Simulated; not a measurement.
# A ladder of settings on Sn(100)/C(100) interface (94 atoms), part 2 of 3

Aim: see how far forces and energy of Sn(100)/C(100) interface (94 atoms) move when the settings change, and what each change costs. A setting counts as converged where the r.m.s. difference of forces stays under 1 % of the r.m.s. force.

Kohn-Sham DFT, PBE, PAW (set soft_2), plane waves.

The cell: 16 Sn and 78 C. The host structure and its lattice constant were typed by rule, without a check against the phase diagram. Beside vacuum, support functions can miss their usual error bounds without a warning.

So far. Step 3 (Γ point alone): Forces differ from the reference by 118 meV/Å r.m.s., 10 % of their size, far over a tolerance of 1 %; the energy by +30 meV/atom. The setting is coarser than the default on purpose. Step 4 (R2SCAN+rVV10 (500 eV)): Forces differ from the reference by 46 meV/Å r.m.s., 4.0 % of their size.

In doubt: Bader basins on short bonds can need a finer grid (step 2), which bears on Bader charges.

### 5. Support functions medium

With localised support functions most steps grow linearly with size, though the diagonalisation grows faster unless the density matrix is cut; this run measures error and cost at this size.

This step: Kohn-Sham DFT, PBE, PAW (set soft_2), localised support functions (medium).

File input.yaml:

```yaml
crystal:
  lattice:
    - [9.0941, 0.0, 0.0]
    - [0.0, 9.0941, 0.0]
    - [0.0, 0.0, 23.44054]
  atoms:
    [... the 94 atom lines of step 2 ...]
kpoints:
  mp_grid: { grid: [2, 2, 1] }
hamiltonian:
  xc: pbe
scf:
  occupations: { method: gaussian, width: 0.05 }
  eigensolver: { kind: { support_functions: { accuracy: medium } } }
  mixing: { beta: 0.2 }
  max_iter: 150
output:
  forces: true
```

On the command line:

```console
> dft run input.yaml --threads 4 --pin off --max-ram 8192MiB --backend cpu --events-out ev --progress --plain --runs-dir out
```

Numbers of over 12 decimals in the logs are rounded to 6 here.

Output:

```text
Warning: scf.eigensolver.kind.support_functions: disabling space-group detection — the functions' gradient is summed over unrotated k-points, so no spatial operation reduces the k-mesh or symmetrises the density; time reversal is kept, so that k and −k are solved as one point where they differ and the mesh holds both, and exact exchange and, on two spinor components, a DFT+U term hold to it where the run has them: [...]
settings of this run that can trade accuracy for cost: scf.eigensolver.kind.support_functions [...]
[...]
Crystal: 94 atoms, lattice volume = 1938.595 Å³
Basis set: ecut = 420 eV, 37883 PW (Γ), exchange–correlation on 128×128×320 points (8 copies of the dense FFT grid, shifted against one another)
Bands: 322, of which v1, the nominal top of the filled ones, is band 268 counted from 1 (267 counted from 0)
Symmetry: 1 space group operations
k-points: 4
[...]
SCF iter   1: F=—  HF=-115870.804990 eV  |F-HF|=—  |Δ(HF+E_count)|=         —  Δρ=8.08e-2  dr2=1.29e3  ethr=1.00e-1
[...]
SCF iter  20: F=—  HF=-115863.772545 eV  |F-HF|=—  |Δ(HF+E_count)|=   1.37e-7  Δρ=6.63e-6  dr2=2.18e-6  ethr=8.05e-10  κ⁻¹=3.9e-5(r=7)
SCF iter  21: F=-115863.772545 eV  HF=-115863.772545 eV  |F-HF|=3.06e-7  |Δ(HF+E_count)|=   2.28e-8  Δρ=5.38e-6  dr2=1.29e-6  ethr=4.06e-10
SCF 1 converged in 21 iterations: F = -115863.785080 eV  dr2 = 1.29e-6
[...]
SCF converged after 21 iterations
Stability not checked: this state was not tested for a lower state beside it, because the mixer in use, unlike msr1, does not test its closes by its own steps (another_mixer; see scf.mixing.algorithm and scf.lower_state_search)
Free energy (F): -115863.785080 eV
[...]
Internal energy: -115863.725336 eV  (E = F + TS)
E sigma→0 (E₀):  -115863.755208 eV
Entropy (-TS):   -0.059744 eV (-0.636 meV/atom)
Fermi energy:    2.233345 eV
[...]
Σ components = -115863.785080   (vs F -115863.785080, Δ=0.00e0)
--- Forces (eV/Å), atoms counted from 1 ---
  atom   1  Sn    -0.18881943     0.11533983    -0.75819910
  atom   2  Sn    -0.06874070    -0.06168559     0.51578140
  atom   3  Sn     0.05374715    -0.49126904     0.11057747
  atom   4  Sn     0.07879714     0.07587085     3.23100634
[...]
atom  94  C      0.59336500    -0.67541260    -1.23357616
  max |Σ_I F_I| component: 3.63e-3 eV/Å
--- Band table (eV) ---
[...]
guard bands above this table: 46 of the run's 322 bands (output.publish_guard_bands: true publishes all)
[...]
```

Run time: 3 min. Hardware: 4 threads of Arm Neoverse V2, shared host; peak memory 3.7 GiB.

The program notes that the band table was not solved further than the SCF left it and it switched symmetry off.

Keys that differ from the reference: support_functions.accuracy = "medium", scf.max_iter = 150 and scf.mixing.beta = 0.2.

Forces differ from the reference by 0.62 meV/Å r.m.s., 0.054 % of their size, well within a tolerance of 1 %; the energy by -3.3 meV/atom. The two runs also began from different starting densities, which bears on cycles and time.

### 6. Functional LDA

LDA has no gradient correction and tends to overbind.

This step: Kohn-Sham DFT, LDA, PAW (set soft_2), plane waves.

input.yaml, the sections that differ from step 5:

```yaml
hamiltonian:
  xc: lda
scf:
  occupations: { method: gaussian, width: 0.05 }
output:
  forces: true
  populations: true
  dos:
    method: { smearing: { sigma: 0.08 } }
    de: 0.1
    projected:
      site_lists:
        C: [16, 17, 18, 19, 20, 21, 22, 23, 24, 25, 26, 27, 28, 29, 30, 31, 32, 33, 34, 35, 36, 37, 38, 39, 40, 41, 42, 43, 44, 45, 46, 47, 48, 49, 50, 51, 52, 53, 54, 55, 56, 57, 58, 59, 60, 61, 62, 63, 64, 65, 66, 67, 68, 69, 70, 71, 72, 73, 74, 75, 76, 77, 78, 79, 80, 81, 82, 83, 84, 85, 86, 87, 88, 89, 90, 91, 92, 93]
        Sn: [0, 1, 2, 3, 4, 5, 6, 7, 8, 9, 10, 11, 12, 13, 14, 15]
  eigenvalues: true
# crystal, kpoints: as in step 5
```

Output:

```text
[...]
Crystal: 94 atoms, lattice volume = 1938.595 Å³
Basis set: ecut = 420 eV, 37883 PW (Γ)
Bands: 362, of which v1, the nominal top of the filled ones, is band 268 counted from 1 (267 counted from 0)
Symmetry: 1 space group operations
[...]
k-points: 4
[...]
SCF iter   1: F=—  HF=-112932.549070 eV  |F-HF|=—  |Δ(HF+E_count)|=         —  Δρ=1.89e-2  dr2=1.48e2  ethr=1.77e-3  ⟨swp⟩=7.5  Hψ=7145  notcnv=0  defer=214
[...]
SCF iter  14: F=—  HF=-112929.214711 eV  |F-HF|=—  |Δ(HF+E_count)|=   2.81e-8  Δρ=1.65e-6  dr2=1.69e-7  ethr=1.02e-10  ⟨swp⟩=2.5  Hψ=1690  notcnv=0  defer=336
SCF iter  15: F=-112929.214711 eV  HF=-112929.214711 eV  |F-HF|=4.24e-8  |Δ(HF+E_count)|=   4.74e-9  Δρ=8.88e-7  dr2=5.38e-8  ethr=1.87e-11  ⟨swp⟩=31.0  Hψ=11030  notcnv=0
SCF 1 converged in 15 iterations: F = -112929.214711 eV  dr2 = 5.38e-8
[...]
SCF converged after 15 iterations
Free energy (F): -112929.214711 eV
[...]
Internal energy: -112929.153869 eV  (E = F + TS)
E sigma→0 (E₀):  -112929.184290 eV
Entropy (-TS):   -0.060842 eV (-0.647 meV/atom)
Fermi energy:    1.966043 eV
[...]
Σ components = -112929.214711   (vs F -112929.214711, Δ=0.00e0)
--- Forces (eV/Å), atoms counted from 1 ---
  atom   1  Sn    -0.16979993     0.11276261    -0.32717959
  atom   2  Sn    -0.05910054    -0.04632875     0.51745902
  atom   3  Sn     0.06902246    -0.44777694     0.06030622
  atom   4  Sn     0.01315680     0.10637176     3.30794687
[...]
atom  94  C      0.58132176    -0.65601177    -1.75850106
  max |Σ_I F_I| component: 1.50e-3 eV/Å
--- Band table (eV) ---
[...]
--- Löwdin populations: 94 sites ---
  site symbol       q [e]
     0     Sn     13.9087
     1     Sn     14.0443
     2     Sn     13.9509
[...]
93      C      3.9965
  spilling = 0.004296 (of n_electrons = 536.000000)
```

Wall time 2.7 min (4 threads); peak memory 5.7 GiB.

Forces differ from the reference by 156 meV/Å r.m.s., 13 % of their size.

### 7. Cutoff 200 eV

The basis is cut, and this run measures the price in accuracy. It goes from 420 to 200 eV.

This step: Kohn-Sham DFT, PBE, PAW (set soft_2), plane waves.

Changes to input.yaml since step 6:

```diff
@@ -10,3 +10,3 @@
 hamiltonian:
-  xc: lda
+  xc: pbe
 scf:
@@ -24 +24,3 @@
   eigenvalues: true
+basis:
+  ecutwfc: "200 eV"
```

Output:

```text
Warning: basis.ecutwfc = 200 eV is below the records' recommended 420 eV, and the density's cutoff is lower with it unless basis.ecutrho_ratio is high enough to keep the records' density cutoff: compare with a run at a higher cutoff
[...]
Crystal: 94 atoms, lattice volume = 1938.595 Å³
Basis set: ecut = 200 eV, 12467 PW (Γ), exchange–correlation on 90×90×240 points (8 copies of the dense FFT grid, shifted against one another)
Bands: 362, of which v1, the nominal top of the filled ones, is band 268 counted from 1 (267 counted from 0)
Symmetry: 1 space group operations
[...]
k-points: 4
[...]
SCF iter   1: F=—  HF=-115671.924449 eV  |F-HF|=—  |Δ(HF+E_count)|=         —  Δρ=4.28e-2  dr2=1.08e2  ethr=1.77e-3  ⟨swp⟩=7.5  Hψ=7058  notcnv=0  defer=214
[...]
SCF iter  13: F=-115662.875261 eV  HF=-115662.875261 eV  |F-HF|=9.42e-8  |Δ(HF+E_count)|=   5.88e-7  Δρ=1.37e-6  dr2=7.17e-8  ethr=1.87e-11  ⟨swp⟩=29.2  Hψ=12504  notcnv=0
SCF 1 converged in 13 iterations: F = -115662.875261 eV  dr2 = 7.17e-8
[...]
SCF converged after 13 iterations
Free energy (F): -115662.875261 eV
[...]
Internal energy: -115662.815099 eV  (E = F + TS)
E sigma→0 (E₀):  -115662.845180 eV
Entropy (-TS):   -0.060162 eV (-0.640 meV/atom)
Fermi energy:    2.378127 eV
[...]
--- Forces (eV/Å), atoms counted from 1 ---
  atom   1  Sn    -0.24097484     0.04180039    -0.56628782
  atom   2  Sn    -0.13501957    -0.09797078     0.64209864
  atom   3  Sn     0.06616663    -0.72696846     0.08620404
  atom   4  Sn     0.09490714     0.08708328     2.94343643
  atom   5  Sn     0.64615593    -0.06402971    -0.43876737
  atom   6  Sn    -0.39060296     0.47857798    -0.43954683
  atom   7  Sn     0.03230190     0.22466195    -0.34594282
  atom   8  Sn    -0.08680765     0.32851993     2.26845865
  atom   9  Sn     0.12122972     0.00563181    -0.68428672
  atom  10  Sn     0.19174327     0.21038040     0.14147623
  atom  11  Sn    -0.05151490    -0.14895471    -0.62175972
  atom  12  Sn    -0.05449452    -0.09148868     2.44666707
  atom  13  Sn     0.09032212     0.03293122    -0.43418836
  atom  14  Sn    -0.22779187    -0.16254185     0.19085496
[...]
atom  93  C     -1.07665793    -0.09804247     1.66010608
  atom  94  C      0.47949229    -0.63950693     0.51710687
  max |Σ_I F_I| component: 5.64e-5 eV/Å
--- Band table (eV) ---
[...]
--- Löwdin populations: 94 sites ---
  site symbol       q [e]
     0     Sn     13.8823
     1     Sn     14.0336
     2     Sn     13.9368
[...]
93      C      3.9981
  spilling = 0.005097 (of n_electrons = 536.000000)
```

The job ended after 63 s (4 threads; peak memory 4.5 GiB; 4 min of CPU time).

The program notes that the cutoff lies under the one recommended for these potentials.

Forces differ from the reference by 573 meV/Å r.m.s., 49 % of their size, far over a tolerance of 1 %; the energy by +2134 meV/atom. The setting is coarser than the default on purpose.

### 8. Cutoff 250 eV

The basis is cut, and this run measures the price in accuracy. It goes from 420 to 250 eV.

Changes to input.yaml since step 7:

```diff
@@ -15,3 +15,3 @@
   forces: true
-  populations: true
+  populations: intrinsic
   dos:
@@ -25,2 +25,2 @@
 basis:
-  ecutwfc: "200 eV"
+  ecutwfc: "250 eV"
```

Output:

```text
[...]
Crystal: 94 atoms, lattice volume = 1938.595 Å³
Basis set: ecut = 250 eV, 17401 PW (Γ), exchange–correlation on 96×96×250 points (8 copies of the dense FFT grid, shifted against one another)
Bands: 362, of which v1, the nominal top of the filled ones, is band 268 counted from 1 (267 counted from 0)
Symmetry: 1 space group operations
[...]
k-points: 4
[...]
SCF iter   1: F=—  HF=-115826.972215 eV  |F-HF|=—  |Δ(HF+E_count)|=         —  Δρ=2.31e-2  dr2=1.59e2  ethr=1.77e-3  ⟨swp⟩=7.5  Hψ=7123  notcnv=0  defer=216
[...]
SCF iter  14: F=-115823.130100 eV  HF=-115823.130100 eV  |F-HF|=8.18e-9  |Δ(HF+E_count)|=   6.66e-8  Δρ=9.46e-7  dr2=5.54e-8  ethr=1.87e-11  ⟨swp⟩=29.8  Hψ=11264  notcnv=0
SCF 1 converged in 14 iterations: F = -115823.130100 eV  dr2 = 5.54e-8
[...]
SCF converged after 14 iterations
Free energy (F): -115823.130100 eV
[...]
Internal energy: -115823.067083 eV  (E = F + TS)
E sigma→0 (E₀):  -115823.098591 eV
Entropy (-TS):   -0.063017 eV (-0.670 meV/atom)
Fermi energy:    2.267784 eV
[...]
--- Forces (eV/Å), atoms counted from 1 ---
  atom   1  Sn    -0.17763003     0.11259357    -0.81651467
  atom   2  Sn    -0.06303706    -0.06139671     0.49374980
  atom   3  Sn     0.05495508    -0.45870196     0.09399519
  atom   4  Sn     0.08557964     0.03485077     3.21917877
  atom   5  Sn     0.42654588    -0.12618969    -0.71316574
  atom   6  Sn    -0.26573746     0.26651410    -0.20687941
  atom   7  Sn     0.05266836     0.07273317    -0.17708045
  atom   8  Sn    -0.03911943     0.16153226     2.53764516
  atom   9  Sn     0.07525551     0.10026542    -0.87655382
  atom  10  Sn     0.09702980     0.10428528     0.22089119
  atom  11  Sn    -0.01994929    -0.02353983    -0.41865790
  atom  12  Sn     0.05271465    -0.08721171     2.65346116
  atom  13  Sn     0.06363113    -0.04104613    -0.69995554
  atom  14  Sn    -0.12429508    -0.06500315     0.15707217
[...]
atom  93  C     -1.29729562    -0.05833474     1.62505133
  atom  94  C      0.64536336    -0.74985249    -0.54678888
  max |Σ_I F_I| component: 1.53e-5 eV/Å
--- Band table (eV) ---
[...]
--- intrinsic populations: 94 sites ---
  site symbol       q [e]
     0     Sn     13.9360
     1     Sn     14.0812
     2     Sn     13.9885
[...]
93      C      4.0296
  spilling = 0.000000 (of n_electrons = 536.000000)
```

The job ended after 84 s (4 threads; peak memory 5.9 GiB).

Forces differ from the reference by 193 meV/Å r.m.s., 17 % of their size, far over a tolerance of 1 %; the energy by +429 meV/atom. The setting is coarser than the default on purpose.

### 9. What each setting buys

Each row is set against the plane-wave reference (Kohn-Sham DFT, PBE, PAW (set soft_2), plane waves; r.m.s. force component 1.16 eV/Å). Energies are set beside the reference only for runs with its functional, potentials and electron count. Times are for 4 threads of Arm Neoverse V2, shared host. The reference's time includes Bader charges, the DOS, ELF and grids, which some other runs skip.

| run | Δ force, r.m.s. (meV/Å) | share of r.m.s. force (%) | Δ energy (meV/atom) | cycles | time | host memory (GiB) |
| --- | --- | --- | --- | --- | --- | --- |
| reference | - | - | - | 15 | 6.7 min | 5.9 |
| Γ point alone | 118 | 10.2 | 29.5 | 16 | 30 s | 2.2 |
| r2SCAN+rVV10 (500 eV) | 46.2 | 3.98 | - | 13 | 8.1 min | 7.5 |
| support functions medium | 0.625 | 0.0538 | -3.31 | 21 | 3 min | 3.7 |
| functional LDA | 156 | 13.4 | - | 15 | 2.7 min | 5.7 |
| cutoff 200 eV | 573 | 49.4 | 2134 | 13 | 63 s | 4.5 |
| cutoff 250 eV | 193 | 16.7 | 429 | 14 | 84 s | 5.9 |

### 10. The reference in detail

The comparisons rest on this run, so its electronic structure is set out here.

Length of the force by element:

| element | coordination | atoms | mean length of the force (eV/Å) | spread | least | most |
| --- | --- | --- | --- | --- | --- | --- |
| C | all | 78 | 1.92 | 0.885 | 0.377 | 4.14 |
| Sn | all | 16 | 1.02 | 0.954 | 0.199 | 3.23 |

Intrinsic-atomic-orbital charges by element:

| element | coordination | atoms | mean charge (e) | spread | least | most |
| --- | --- | --- | --- | --- | --- | --- |
| C | all | 78 | -0.0266 | 0.0707 | -0.221 | 0.033 |
| Sn | all | 16 | 0.130 | 0.239 | -0.0887 | 0.550 |

By region:

| region | atoms | mean length of the force (eV/Å) | net charge (e) |
| --- | --- | --- | --- |
| Sn | 16 | 1.02 | 2.08 |
| C | 78 | 1.92 | -2.08 |

Bader charges by element:

| element | coordination | atoms | mean Bader charge (e) | spread | least | most |
| --- | --- | --- | --- | --- | --- | --- |
| C | all | 78 | -0.0399 | 0.107 | -0.361 | 0.049 |
| Sn | all | 16 | 0.195 | 0.330 | -0.163 | 0.744 |

States in the cell by windows of 1 eV, zero at the Fermi level; the larger projections on atomic orbitals stand beside the total:

| from (eV) | to (eV) | total | C p | Sn p | C s | Sn s |
| --- | --- | --- | --- | --- | --- | --- |
| -14 | -13 | 13.3 | 6.1 | 0.1 | 7.0 | 0.0 |
| -13 | -12 | 9.5 | 5.1 | 0.0 | 4.2 | 0.0 |
| -12 | -11 | 14.3 | 8.8 | 0.0 | 5.4 | 0.0 |
| -11 | -10 | 16.7 | 10.4 | 0.1 | 5.6 | 0.5 |
| -10 | -9 | 23.1 | 12.7 | 0.7 | 6.5 | 3.2 |
| -9 | -8 | 15.7 | 7.5 | 1.3 | 1.9 | 4.9 |
| -8 | -7 | 26.6 | 18.7 | 1.3 | 3.1 | 3.4 |
| -7 | -6 | 33.0 | 24.0 | 1.6 | 3.4 | 3.8 |
| -6 | -5 | 29.6 | 22.3 | 1.9 | 2.1 | 3.2 |
| -5 | -4 | 26.1 | 20.4 | 1.7 | 1.6 | 2.2 |
| -4 | -3 | 19.2 | 15.4 | 2.0 | 1.0 | 0.7 |
| -3 | -2 | 28.3 | 17.3 | 9.1 | 1.2 | 0.5 |
| -2 | -1 | 34.4 | 22.7 | 7.9 | 3.0 | 0.6 |
| -1 | 0 | 33.1 | 19.0 | 9.8 | 2.8 | 1.1 |
| 0 | 1 | 20.7 | 11.9 | 5.6 | 2.6 | 0.3 |
| 1 | 2 | 22.3 | 8.5 | 9.7 | 1.3 | 2.2 |
| 2 | 3 | 18.4 | 9.8 | 5.7 | 0.9 | 1.3 |
| 3 | 4 | 18.0 | 8.0 | 7.0 | 0.4 | 1.3 |
| 4 | 5 | 21.8 | 4.5 | 10.8 | 0.7 | 1.2 |

Between -23 and -14 eV lie 214 more states.

The levels nearest the highest filled one (over half full), pooled over k-points and spins:

| level less the highest filled one (eV) | occupation |
| --- | --- |
| -0.0325 | 1.78 |
| -0.0316 | 1.77 |
| -0.0188 | 1.60 |
| -0.0169 | 1.57 |
| -0.0055 | 1.36 |
| 0 | 1.25 |
| 0.0164 | 0.881 |
| 0.0291 | 0.611 |
| 0.0334 | 0.528 |
| 0.0504 | 0.266 |
| 0.0595 | 0.171 |
| 0.0727 | 0.082 |

Planar average of the electrostatic potential energy along the normal, with the Fermi level as zero, after a running mean with a triangular window 4 Å wide at its base:

| height (Å) | potential energy (eV) |
| --- | --- |
| 0.0 | 5.99 |
| 0.7 | 5.77 |
| 1.3 | 5.59 |
| 2.1 | 5.37 |
| 2.6 | 5.17 |
| 3.4 | 4.76 |
| 4.0 | 4.11 |
| 4.7 | 2.88 |
| 5.3 | 1.59 |
| 6.0 | 0.31 |
| 6.6 | -0.40 |
| 7.3 | -0.70 |
| 8.1 | -0.77 |
| 8.6 | -0.86 |
| 9.4 | -0.83 |
| 10.0 | -0.75 |
| 10.7 | -0.11 |
| 11.3 | -0.18 |
| 12.0 | -1.66 |
| 12.6 | -4.38 |
| 13.3 | -8.07 |
| 13.9 | -10.14 |
| 14.7 | -11.20 |
| 15.2 | -11.24 |
| 16.0 | -10.89 |
| 16.7 | -9.12 |
| 17.3 | -6.20 |
| 18.0 | -0.95 |
| 18.6 | 2.97 |
| 19.3 | 5.98 |
| 19.9 | 6.80 |
| 20.7 | 6.79 |
| 21.2 | 6.64 |
| 22.0 | 6.42 |
| 22.6 | 6.25 |
| 23.3 | 6.03 |

Electrostatic potential energy in the ca plane at fractional y = 0.248, with atoms of Sn and C within 0.2 Å of it. With pseudopotentials it is smooth inside the atoms' cores, unlike the true potential.

Ten even steps from '0' (-33 eV) to '9' (9 eV), each cell a mean:
```
99999999999999887479955887777777777777899999
99999999999988887545447742467888763257899999
99999999999887767765678600057888740017899999
99999999999875444678888600168888740027999999
99999999998864796478899853578886554468999999
99999999998855999468999988888774026788999999
99999999998864897468999998887544137889999999
99999999999874454578889998886314678888999999
99999999999887656776788988755435788865689999
99999999999988887644457887300467888720179999
99999999999998887468746887200378888600069999
99999999999999886489955777411578887631379999
99999999999999887479955777776767777777899999
99999999999988887545447888888765236888999999
99999999999887767765678988888761004889999999
99999999999875444678889988888872004789999999
99999999998864786478999864678876344578999999
99999999998856998468999840367888762257899999
99999999998855997478999852455788863355689999
99999999998874454578889887533678877652489999
99999999999887656776788888755546788864689999
99999999999988887644457888875101688888899999
99999999999998887468746888885000688888999999
99999999999999886489955788886213678888999999
```
Columns run along c (16.0 Å, from fractional 0.17 to 0.85 of the cell; values clipped at the 3rd and 97th percentile), rows up along a (9.1 Å). Atoms in or near the plane, at fractional coordinates: Sn at (0.39, 0.25), Sn at (0.46, 0.00), Sn at (0.40, 0.75), Sn at (0.46, 0.50), C at (0.55, 0.87), C at (0.59, 0.56), C at (0.74, 0.56), C at (0.67, 0.37), C at (0.63, 0.06), C at (0.71, 0.87).

(Part 2 of 3 ends here.)

[Logs are printed without paths, hosts, clocks, repeated set-up lines and the standing remarks that a program may print on its own settings, such as how far it seeks lower states.]

[Hosts, paths, dates, database ids (printed as entryN), source tags and the programs' standing remarks are cut or masked in the printed files.]
